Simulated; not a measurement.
Computed results, one entry a study.

## How Li(100) screens a field

The cell holds 5 atoms: 5 Li. Cell: a = 3.490 Å, b = 3.490 Å, c = 24.980 Å, α = 90.0°, β = 90.0°, γ = 90.0°. Vacuum lies along c.

```xyz
5
Lattice="3.4900 0.0000 0.0000 0.0000 3.4900 0.0000 0.0000 0.0000 24.9800" Properties=species:S:1:pos:R:3
Li    0.0000    0.0000    9.0000
Li    1.7450    1.7450   10.7450
Li    0.0000    0.0000   12.4900
Li    1.7450    1.7450   14.2350
Li    0.0000    0.0000   15.9800
```

```yaml
method: plane-wave DFT, PBE, built-in PAW (and 2 further levels or steps)
program: unnamed code
settings_of_one_run: cutoff 420 eV, 14×14×1 k-mesh, smearing width 0.1 eV, metal Li, face 100, 5 layers
cost: 8 runs, 2.1 min in all on 2 threads of Arm Neoverse N1, shared host (the runs of this entry)
notes: The program’s warnings: xc potential rough in thin density. The atoms are held at bulk positions with the tabulated experimental lattice constant.
work_function: 2.96 eV
image_plane_upper_face: 1.74 Å
induced_electrons_on_the_upper_face_over_eps_0e: -1.05
equivalent_conductor_thickness_p_eps_0ae: 11.0 Å
```

The induced charge has its centre 1.74 Å outside the outermost atoms; this is the plane from which a capacitor's gap or an image potential counts. The equivalent conductor thickness exceeds the distance between the outer atoms by 3.98 Å, about the sum of the two image-plane distances.

[Logs are printed without paths, hosts, clocks, repeated set-up lines and the standing remarks that a program may print on its own settings, such as how far it seeks lower states.]

[Hosts, paths, dates, database ids (printed as entryN), source tags and the programs' standing remarks are cut or masked in the printed files.]

[Maps of the electrostatic potential energy from the program leave out the sawtooth potential of an applied field or a dipole correction, so their vacuum need not be flat; planar profiles and work functions include it.]
